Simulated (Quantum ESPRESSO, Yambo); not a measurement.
# BP (honeycomb monolayer): G0W0 with Yambo, start to end, part 2 of 2

How does a plane-wave GW calculation on BP (honeycomb monolayer) run from the first input to the gap?

Quantum ESPRESSO 7.5 and Yambo 5.3.0; PBE and many-body steps on it, plane waves. Known limits of the many-body steps: not at the basis limit.

So far. Step 3 (Bands along the symmetry lines): The gap is 0.899 eV, as in the run before at this level. Step 4 (Empty states on the mesh, 9×9×1 mesh, 331 bands): On this mesh the gap is 0.899 eV.

## Step 5: Conversion and set-up

This step: Yambo 5.3.0; conversion and set-up on PBE, plane waves, norm-conserving pseudopotentials.

The states are converted to the many-body program's format and the q mesh is built.

On the command line:

```
$ (cd o/x.save; p2y > p2y.log; mv SAVE ../..); yambo > setup.log
```

What it wrote:

```text
 Yambo, version 5.3.0

 [02] CORE Variables Setup
 =========================

  [02.01] Unit cells
  ==================

  Cell kind             :  HCP
  Atoms in the cell     :  B  P
  number of B  atoms    :  1
  number of P  atoms    :  1

  List of atomic masses
  Mass of B     :  10.81000
  Mass of P     :  30.97400

  List of atomic coordinates    : [cc]
  B1       : -0.49256E-09   3.5055       13.228      order 1
  P1       :   3.03585   1.75275  13.22808  order 2

  Alat factors          :   6.07170   5.25824  26.45617 [a.u.]
  Direct lattice volume :  844.6515 [a.u.]
  Direct lattice vectors:  A[ 1 ]  A[ 2 ]  A[ 3 ]
   A[ 1 ]:   1.0000      0.71877E-10   0.0000      [iru]
    6.0717      0.37795E-09   0.0000      [cc]
   A[ 2 ]: -0.500000  1.000000  0.000000  [iru]
  -3.035848  5.258243  0.000000  [cc]
   A[ 3 ]:  0.000000  0.000000  1.000000  [iru]
    0.00000   0.00000  26.45617  [cc]

  Recip. lattice volume :  0.293672 [a.u.]
  Recip. lattice vectors:  B[ 1 ]  B[ 2 ]  B[ 3 ]
   B[ 1 ]:  1.000000  0.500000  0.000000  [iku]
   1.034832  0.597461 -0.000000  [cc]
   B[ 2 ]: -0.71877E-10   1.0000       0.0000      [iku]
  -0.74380E-10   1.1949       0.0000      [cc]
   B[ 3 ]:  0.000000  0.000000  1.000000  [iku]
   0.000000 -0.000000  0.237494  [cc]

  [02.02] Symmetries
  ==================

  Inversion symmetry    : yes
  Spatial inversion     : no
  Inversion index       :  13
  K-space Time-reversal : yes
  Magnetic symmetries   : no
  Time-reversal derived K-space symmetries:  13  24
  Group table correct   : yes
  Symmetries units      :  [cc]

   [S  1]:   1.0000     -0.10876E-26   0.0000      0.16444E-16   1.0000       0.0000       0.0000       0.0000       1.0000
   [S  2]:  -1.0000     -0.12449E-09   0.0000     -0.10781E-09   1.0000       0.0000       0.0000       0.0000      -1.0000
   [S  3]: -0.500000  0.866025  0.000000 -0.866025 -0.500000  0.000000  0.000000  0.000000  1.000000
[...]
[S  9]: -0.500000 -0.866025  0.000000  0.866025 -0.500000  0.000000  0.000000  0.000000 -1.000000
   [S 10]: -0.500000  0.866025  0.000000 -0.866025 -0.500000  0.000000  0.000000  0.000000 -1.000000
     [... 12 further rows ...]
   [S*23]: -0.500000 -0.866025 -0.000000 -0.866025  0.500000 -0.000000 -0.000000 -0.000000 -1.000000
   [S*24]: -0.500000  0.866025 -0.000000  0.866025  0.500000 -0.000000 -0.000000 -0.000000 -1.000000

  [02.03] Reciprocal space
  ========================

  nG shells         :  3110
  nG charge         :   63979
  nG WFs            :  10039
  nC WFs            :   8046
  G-vecs. in first 80 shells:  [ Number ]
     1    3    5    7    9   11   17   29   41
    53   55   67   69   81   93   95  107  113
   125  137  139  151  163  175  177  189  195
[...]
787   799   801   825   837   849   861   873
  ...
  Shell energy in first 80 shells:  [ mHa ]
[...]
WF components:   7899
  K [ 2]         [rlu]:  0.16784E-26  0.11111       0.0000
         WF components:   7938
  K [ 3]         [rlu]:  0.33569E-26  0.22222       0.0000
         WF components:   7980
[...]
K [ 8]         [rlu]:  0.111111  0.333333  0.000000
[...]
K [ 9]         [rlu]:  0.111111  0.444444  0.000000
[...]
K [10]         [rlu]:  0.222222  0.222222  0.000000
[...]
K [11]         [rlu]:  0.222222  0.333333  0.000000
         WF components:   8013
  K [12]         [rlu]:  0.333333  0.333333  0.000000
         WF components:   8046

  [02.05] Energies & Occupations
  ==============================

  [X] === General ===
  [X] Electronic Temperature                        :  0.000000  0.000000 [eV K]
  [X] Bosonic    Temperature                        :  0.000000  0.000000 [eV K]
  [X] Finite Temperature mode                       : no
  [X] El. density                                   :  0.63916E+23 [cm-3]
  [X] Fermi Level                                   : -2.490705 [eV]

  [X] === Gaps and Widths ===
  [X] Conduction Band Min                           :  0.898596 [eV]
  [X] Valence Band Max                              :  0.000000 [eV]
  [X] Filled Bands                                  :   4
  [X] Empty Bands                                   :     5   331
  [X] Direct Gap                                    :  0.898596 [eV]
  [X] Direct Gap localized at k                     :  12
  [X] Indirect Gap                                  :  0.898596 [eV]
  [X] Indirect Gap between kpts                     :  12  12
  [X] Last valence band width                       :  2.750236 [eV]
  [X] 1st conduction band width                     :  3.404645 [eV]

  E @ K [ 1]:  [eV]
  -13.68544  -4.13785  -1.66564  -1.66564   3.75802   4.65613   4.65613   5.07504
  occ @ K [ 1]
[...]
E @ K [ 2]:  [eV]
[...]
occ @ K [ 2]
[...]
E @ K [ 3]:  [eV]
[...]
occ @ K [ 3]
[...]
E @ K [ 8]:  [eV]
[...]
occ @ K [ 8]
[...]
E @ K [ 9]:  [eV]
[...]
occ @ K [ 9]
[...]
E @ K [10]:  [eV]
[...]
occ @ K [10]
[...]
E @ K [11]:  [eV]
[...]
occ @ K [11]
[...]
E @ K [12]:  [eV]
  -10.26451  -7.90812  -6.26471   0.00000   0.89860   6.39672   7.27228   8.46021
  occ @ K [12]
   2.000000  2.000000  2.000000  2.000000  0.000000  0.000000  0.000000  0.000000

 [03] Transferred momenta grid and indexing
 ==========================================

 IBZ Q-points                                      :  12
 BZ  Q-points                                      :   81

 K/Q-points units:
 rlu = crystal or reduced units; cc = cartesian coordinates; iku = interal k-units

 Q [ 1]         [rlu]:  0.000000  0.000000  0.000000
 Q [ 2]         [rlu]:  0.21098E-17  0.11111       0.0000
 Q [ 3]         [rlu]:  0.42196E-17  0.22222       0.0000
[...]
Q [ 8]         [rlu]:  0.111111  0.333333  0.000000
 Q [ 9]         [rlu]:  0.111111  0.444444  0.000000
 Q [10]         [rlu]:  0.222222  0.222222  0.000000
 Q [11]         [rlu]:  0.222222  0.333333  0.000000
 Q [12]         [rlu]:  0.333333  0.333333  0.000000

  [03.01] X indexes
  =================

   [03.01.01] Sigma indexes
   ========================

 [06] Game Over & Game summary
```

## Step 6: Screening and self-energy, 9×9×1 mesh, 156 bands, screening to 176.9 eV

Now the one-shot GW correction: screening in the RPA, then the self-energy of the levels asked for.

This step: G0W0 on PBE, plane waves, norm-conserving pseudopotentials.

Contents of gw2.in:

```
HF_and_locXC
gw0
dyson
ppa
em1d
rim_cut
rim_w
RandQpts= 3000000
RandGvec= 100 RL
CUTGeo= "slab z"
RandGvecW= 9 RL
EXXRLvcs= 68 Ry
VXCRLvcs= 272 Ry
Chimod= "HARTREE"
% BndsRnXp
 1 | 156 |
%
NGsBlkXp= 13 Ry
% LongDrXp
 1 | 1 | 0 |
%
% GbndRnge
 1 | 156 |
%
DysSolver= "n"
ExtendOut
PPAPntXp= 27.21138 eV
% QPkrange
 12 | 12 | 3 | 6 |
 1 | 1 | 3 | 6 |
%
```

On the command line:

```
$ OMP_NUM_THREADS=1 mpirun -n 4 yambo -F gw2.in -J gw2 -C gw2 > gw2.log
```

What it wrote:

```text
 Yambo, version 5.3.0

 [02] CORE Variables Setup
 =========================

  [... cell, symmetries and grids as in the set-up ...]

  [02.05] Energies & Occupations
  ==============================

  [X] === General ===
  [X] Electronic Temperature                        :  0.000000  0.000000 [eV K]
  [X] Bosonic    Temperature                        :  0.000000  0.000000 [eV K]
  [X] Finite Temperature mode                       : no
  [X] El. density                                   :  0.63916E+23 [cm-3]
  [X] Fermi Level                                   : -2.490705 [eV]

  [X] === Gaps and Widths ===
  [X] Conduction Band Min                           :  0.898596 [eV]
  [X] Valence Band Max                              :  0.000000 [eV]
  [X] Filled Bands                                  :   4
  [X] Empty Bands                                   :     5   331
  [X] Direct Gap                                    :  0.898596 [eV]
  [X] Direct Gap localized at k                     :  12
  [X] Indirect Gap                                  :  0.898596 [eV]
  [X] Indirect Gap between kpts                     :  12  12
  [X] Last valence band width                       :  2.750236 [eV]
  [X] 1st conduction band width                     :  3.404645 [eV]

 [03] Transferred momenta grid and indexing
 ==========================================

 IBZ Q-points                                      :  12
 BZ  Q-points                                      :   81

 K/Q-points units:
 rlu = crystal or reduced units; cc = cartesian coordinates; iku = interal k-units

 Q [ 1]         [rlu]:  0.000000  0.000000  0.000000
 Q [ 2]         [rlu]:  0.21098E-17  0.11111       0.0000
 Q [ 3]         [rlu]:  0.42196E-17  0.22222       0.0000
 Q [ 4]         [rlu]:  0.63294E-17  0.33333       0.0000
 Q [ 5]         [rlu]:  0.84392E-17  0.44444       0.0000
 Q [ 6]         [rlu]:  0.111111  0.111111  0.000000
 Q [ 7]         [rlu]:  0.111111  0.222222  0.000000
 Q [ 8]         [rlu]:  0.111111  0.333333  0.000000
 Q [ 9]         [rlu]:  0.111111  0.444444  0.000000
 Q [10]         [rlu]:  0.222222  0.222222  0.000000
 Q [11]         [rlu]:  0.222222  0.333333  0.000000
 Q [12]         [rlu]:  0.333333  0.333333  0.000000

 [04] Coloumb potential Random Integration (RIM)
 ===============================================

 Performing RIM of v_slab

  [04.01] RIM initialization
  ==========================

  * Diagonal components only detected *

  8 x (sBL volume)        :  0.029005 [a.u.]
  sBZ random points       :  3000000
  Points outside the sBZ  :  24001124
  RL volume               :  0.293672 [a.u.]
  Integrated volume       :  0.293658 [a.u.]

  [04.02] RIM integrals
  =====================

  Gamma point sphere radius             :  0.031175 [a.u.]
  Points outside the sphere             :  2398760
  [Int_sBZ(q=0) 1/q^2]*(Vol_sBZ)^(-1/3) =:  7.241914
                                 should be <:  7.795600

  Summary of Coulomb integrals for non-metallic bands |Q|[au] RIM/Bare

  Q [1] 0.100000E-4 0.928975 * Q [2] 0.132769 0.899213
  Q [6] 0.229963 0.987876 * Q [3] 0.265538 0.999048
  Q [7] 0.351274 1.008890 * Q [4] 0.398307 1.009723
  Q [10] 0.459925 1.009142 * Q [8] 0.478705 1.008838
  Q [5] 0.531076 1.007832 * Q [11] 0.578727 1.006894
  Q [9] 0.608424 1.006371 * Q [12] 0.689888 1.005094
  Non-periodic chartesian directions : none
  Optical renormalization            :  26.45617 [au]
  Polarizability dimension           : length

 [05] Coloumb potential CutOffslab
 =================================

 Cut directionsZ
 Slab Cutoff:Z
 Symmetry test passed : yes

 [06] Dipoles
 ============

  [06.01] Setup: observables and procedures
  =========================================

 [07] Dynamic Dielectric Matrix (PPA)
 ====================================

 [WR./gw2//ndb.pp]---------------------------------------------------------------
  Brillouin Zone Q/K grids (IBZ/BZ)                :   12   81   12   81
  RL vectors                                       :  10053 [WF]
  Coulomb cutoff potential                         : slab z
  Electronic Temperature                           :  0.000000 [K]
  Bosonic    Temperature                           :  0.000000 [K]
  PPA    diel. fun.  energies                      : Perdew, Burke & Ernzerhof(X)+Perdew, Burke & Ernzerhof(C)
  wavefunctions                                    : Perdew, Burke & Ernzerhof(X)+Perdew, Burke & Ernzerhof(C)
  Global Gauge                                     : length
  X matrix size                                    :   703
  X band range                                     :    1  156
  X e/h energy range                               : -1.000000 -1.000000 [eV]
  X Time ordering                                  : R
  X Hxc Kernel                                     : HARTREE
  X Drude frequency                                :  0.000000  0.000000
  X poles                                          :  100.0000 [o/o]
  RL vectors in the sum                            :  10053
  [r,Vnl] included                                 : yes
  Field direction                                  :  0.707107E-5  0.707107E-5   0.00000
  BZ energy Double Grid                            : no
  BZ energy DbGd points                            : 0
  BZ Q point size factor                           : -1.000000
  X Optical Averaged directions                    : none

 [08] Local Exchange-Correlation + Non-Local Fock
 ================================================

 [VXC] Plane waves :   63979
 [EXS] Plane waves :   7923

 QP @ state[ 1 ] K range:  1  1
 QP @ state[ 1 ] b range:   3   6
 QP @ state[ 2 ] K range:  12  12
 QP @ state[ 2 ] b range:   3   6

 [xc] Functional : Perdew, Burke & Ernzerhof(X)+Perdew, Burke & Ernzerhof(C)
 [xc] LIBXC used to calculate xc functional
  PP Number of Atomic Species                      :  2
  NLCC RL compoments                               :   63979
  PP Number of Atomic Species                      :  2
  NLCC RL compoments                               :   63979

 [xc] E_xc :  -2.750792 [Ha]
      E_xc :  -5.501584 [Ry]

  Local XC kind (lXC) : Perdew, Burke & Ernzerhof(X)+Perdew, Burke & Ernzerhof(C)
  Non-Local XC kind (nlXC) : Hartree-Fock

  Corrections @ K [1] :  [eV]
 <3|nlXC|3> = -16.22386  0.17020E-16 <3|lXC|3> = -13.53967  0.18882E-15
 <4|nlXC|4> = -16.22386 -0.52060E-17 <4|lXC|4> = -13.53967 -0.94408E-16
 <5|nlXC|5> = -1.494055  0.26507E-18 <5|lXC|5> = -4.000690  0.19894E-23
 <6|nlXC|6> = -6.554428 -0.20259E-17 <6|lXC|6> = -11.86837 -0.37763E-15

  Corrections @ K [12] :  [eV]
 <3|nlXC|3> = -16.44268  0.32655E-17 <3|lXC|3> = -12.01355  0.47204E-16
 <4|nlXC|4> = -11.79140  0.56042E-17 <4|lXC|4> = -10.93849 -0.94408E-16
 <5|nlXC|5> = -7.386307  0.32391E-17 <5|lXC|5> = -10.58338  0.22909E-29
 <6|nlXC|6> = -3.308432 -0.10773E-17 <6|lXC|6> = -7.644514 -0.23602E-16

  [08.01] Hartree-Fock occupations report
  =======================================

  [Hartree-Fock] === General ===
  [Hartree-Fock] Electronic Temperature             :  0.000000  0.000000 [eV K]
  [Hartree-Fock] Bosonic    Temperature             :  0.000000  0.000000 [eV K]
  [Hartree-Fock] Finite Temperature mode            : no
  [Hartree-Fock] El. density                        :  0.63916E+23 [cm-3]
  [Hartree-Fock] Fermi Level                        : -2.490705 [eV]

  [Hartree-Fock] === Gaps and Widths ===
  [Hartree-Fock] Conduction Band Min                :  1.451998 [eV]
  [Hartree-Fock] Valence Band Max                   : -0.736418 [eV]
  [Hartree-Fock] Filled Bands                       :   4
  [Hartree-Fock] Empty Bands                        :     5   331
  [Hartree-Fock] Direct Gap                         :  2.313384 [eV]
  [Hartree-Fock] Direct Gap localized at k          :  11
  [Hartree-Fock] Indirect Gap                       :  2.188416 [eV]
  [Hartree-Fock] Indirect Gap between kpts          :  11   9
  [Hartree-Fock] Last valence band width            :  3.613415 [eV]
  [Hartree-Fock] 1st conduction band width          :  4.812661 [eV]

 [09] Dyson equation: Newton solver
 ==================================

  [09.01] RIM-W interpolation
  ===========================

  [WARNING] RIM-W works only for 2D semiconductors with slab cutoff
  Found compatible q grid: 2D
  q_min[ 1 ]:  0.11111      0.63699E-12   0.0000     [rlu]
   0.111111  0.055556  0.000000 [iku]
  q_min[ 2 ]:  0.21098E-17  0.11111       0.0000     [rlu]
  -0.79863E-11  0.11111       0.0000     [iku]
  G-vectors :   9
  G-vectors loaded:   61
  Number of interpolated frequencies:  2

  Evaluating coefficients q = 0
  Evaluating coefficients q = 0

  [09.02] RIM-W integrals
  =======================

  8 x (sBL volume)        :  0.029005 [a.u.]
  sBZ random points       :  3000000
  Points outside the sBZ  :  24001124
  RL volume               :  0.293672 [a.u.]
  Integrated volume       :  0.293658 [a.u.]

  [09.03] RIM integrals
  =====================

  Comparison between head Wc = W - v averages: < Wc > [au] RIM-W/RIM

   < -Wc [Q = 1] > 0.282694E-1 0.454401E-4 * < -Wc [Q = 2] > 0.004783 0.004662
   < -Wc [Q = 3] > 0.946838E-3 0.928300E-3 * < -Wc [Q = 4] > 0.323688E-3 0.319952E-3
   < -Wc [Q = 5] > 0.145643E-3 0.144545E-3 * < -Wc [Q = 6] > 0.001358 0.001325
   < -Wc [Q = 7] > 0.452595E-3 0.446145E-3 * < -Wc [Q = 8] > 0.194616E-3 0.192953E-3
   < -Wc [Q = 9] > 0.991222E-4 0.985637E-4 * < -Wc [Q = 10] > 0.216675E-3 0.214623E-3
   < -Wc [Q = 11] > 0.114365E-3 0.113692E-3 * < -Wc [Q = 12] > 0.693889E-4 0.691057E-4

  Comparison between head Wc = W - v averages: < Wc > [au] RIM-W/RIM

   < -Wc [G = 1,G`=0] > 0.282694E-1 0.454401E-4 * < -Wc [G = 2,G`=0] >-0.001299 0.000000
   < -Wc [G = 3,G`=0] >-0.001299 0.000000 * < -Wc [G = 4,G`=0] > 0.731682E-4  0.00000
   < -Wc [G = 5,G`=0] > 0.731682E-4  0.00000 * < -Wc [G = 6,G`=0] >-0.279973E-4  0.00000
   < -Wc [G = 7,G`=0] >-0.279973E-4  0.00000 * < -Wc [G = 8,G`=0] >-0.358246E-5  0.00000
   < -Wc [G = 9,G`=0] >-0.358246E-5  0.00000

 [10] G0W0 (W PPA)
 =================

 [  GW  ] Bands range     :    1  156
 [GW/PPA] G damping       :  0.100000 [eV]

 QP @ state[ 1 ] K range:  1  1
 QP @ state[ 1 ] b range:   3   6
 QP @ state[ 2 ] K range:  12  12
 QP @ state[ 2 ] b range:   3   6

  Sc/G bands                                       :    1  156
  Sc/G damping                                     :  0.100000 ev
  Sc bands terminator                              : no
  Sx RL components                                 :   7923

  QP @ state[ 1 ] K range                          :  1  1
  QP @ state[ 1 ] b range                          :   3   6
  QP @ state[ 2 ] K range                          :  12  12
  QP @ state[ 2 ] b range                          :   3   6
  GF energies kind                                 : Perdew, Burke & Ernzerhof(X)+Perdew, Burke & Ernzerhof(C)
  GF WF`s kind                                     : Perdew, Burke & Ernzerhof(X)+Perdew, Burke & Ernzerhof(C)
  Xs energies kind                                 : Perdew, Burke & Ernzerhof(X)+Perdew, Burke & Ernzerhof(C)
  Xs WF`s kind                                     : Perdew, Burke & Ernzerhof(X)+Perdew, Burke & Ernzerhof(C)

 [14] Game Over & Game summary
```

This step gave:

| Property | Result |
| --- | --- |
| G0W0 gap on the points computed | 1.916 eV |
| starting gap on the mesh | 0.8986 eV |
| k of the valence top | 0.3333, 0.3333, 0 |
| k of the conduction bottom | 0.3333, 0.3333, 0 |
| least direct G0W0 gap on the computed points | 1.916 eV |
| Z at the valence top | 0.7176 |
| Z at the conduction bottom | 0.7178 |

The gap on the mesh goes from 0.90 eV to 1.92 eV, a correction of +1.02 eV.

Limits: finite bands, cutoff and mesh. v1 is the top filled band, c1 the lowest empty one. Levels before and after the correction, in eV, zero at the valence-band top of each column:

```
           conduction bottom  valence top
Kohn-Sham               0.90         0.00
     G0W0               1.92         0.00
```

```
                        level  energy (eV)
Kohn-Sham  (0.333 0.333 0) v2       -6.265
Kohn-Sham  (0.333 0.333 0) v1        0.000
Kohn-Sham  (0.333 0.333 0) c1        0.899
Kohn-Sham  (0.333 0.333 0) c2        6.397
     G0W0  (0.333 0.333 0) v2       -6.424
     G0W0  (0.333 0.333 0) v1        0.000
     G0W0  (0.333 0.333 0) c1        1.916
     G0W0  (0.333 0.333 0) c2        7.349
```

## Step 7: Where the time went

Times are wall times on the hardware named with each run, good to a factor of about two.

```
                          step    time  memory (GiB)
                  ground state   5.3 s          0.33
bands along the symmetry lines   3.5 s          0.26
      empty states on the mesh    80 s           1.1
```

## Step 8: Summary of results

| Quantity | Value |
| --- | --- |
| PBE gap | 0.90 eV, direct |
| G0W0 gap on the mesh | 1.92 eV |
| GW settings | 9×9×1 mesh, 156 bands, screening to 176.9 eV, Godby-Needs plasmon pole |
| known limits | not at the basis limit |

**Reading.** G0W0 moves the gap on the mesh from 0.90 eV to 1.92 eV (+1.02 eV), with Z of 0.72 and 0.72 at the edges. Only 2 of the mesh's irreducible points were corrected, so a valley elsewhere could overtake. The dearest step here is «screening and self-energy». Bands and cutoff are finite, so the gap is not at the basis limit. The miss can reach some tenths of an eV and take either sign; the mesh is an error of its own. In the G0W0 run levels were corrected at 2 k points alone, so a gap called «on the mesh» is the least over those, and an edge elsewhere would be missed.

[Paths, hosts, dates, memory and timing lines, banners, echoed tables and standing remarks are left out of the program output.]

[Logs are printed without paths, hosts, clocks, repeated set-up lines and the standing remarks that a program may print on its own settings, such as how far it seeks lower states.]

[Runs of the session that timed out or met a known fault of the program may be left out.]

[Hosts, paths, dates, database ids (printed as entryN), source tags and the programs' standing remarks are cut or masked in the printed files.]
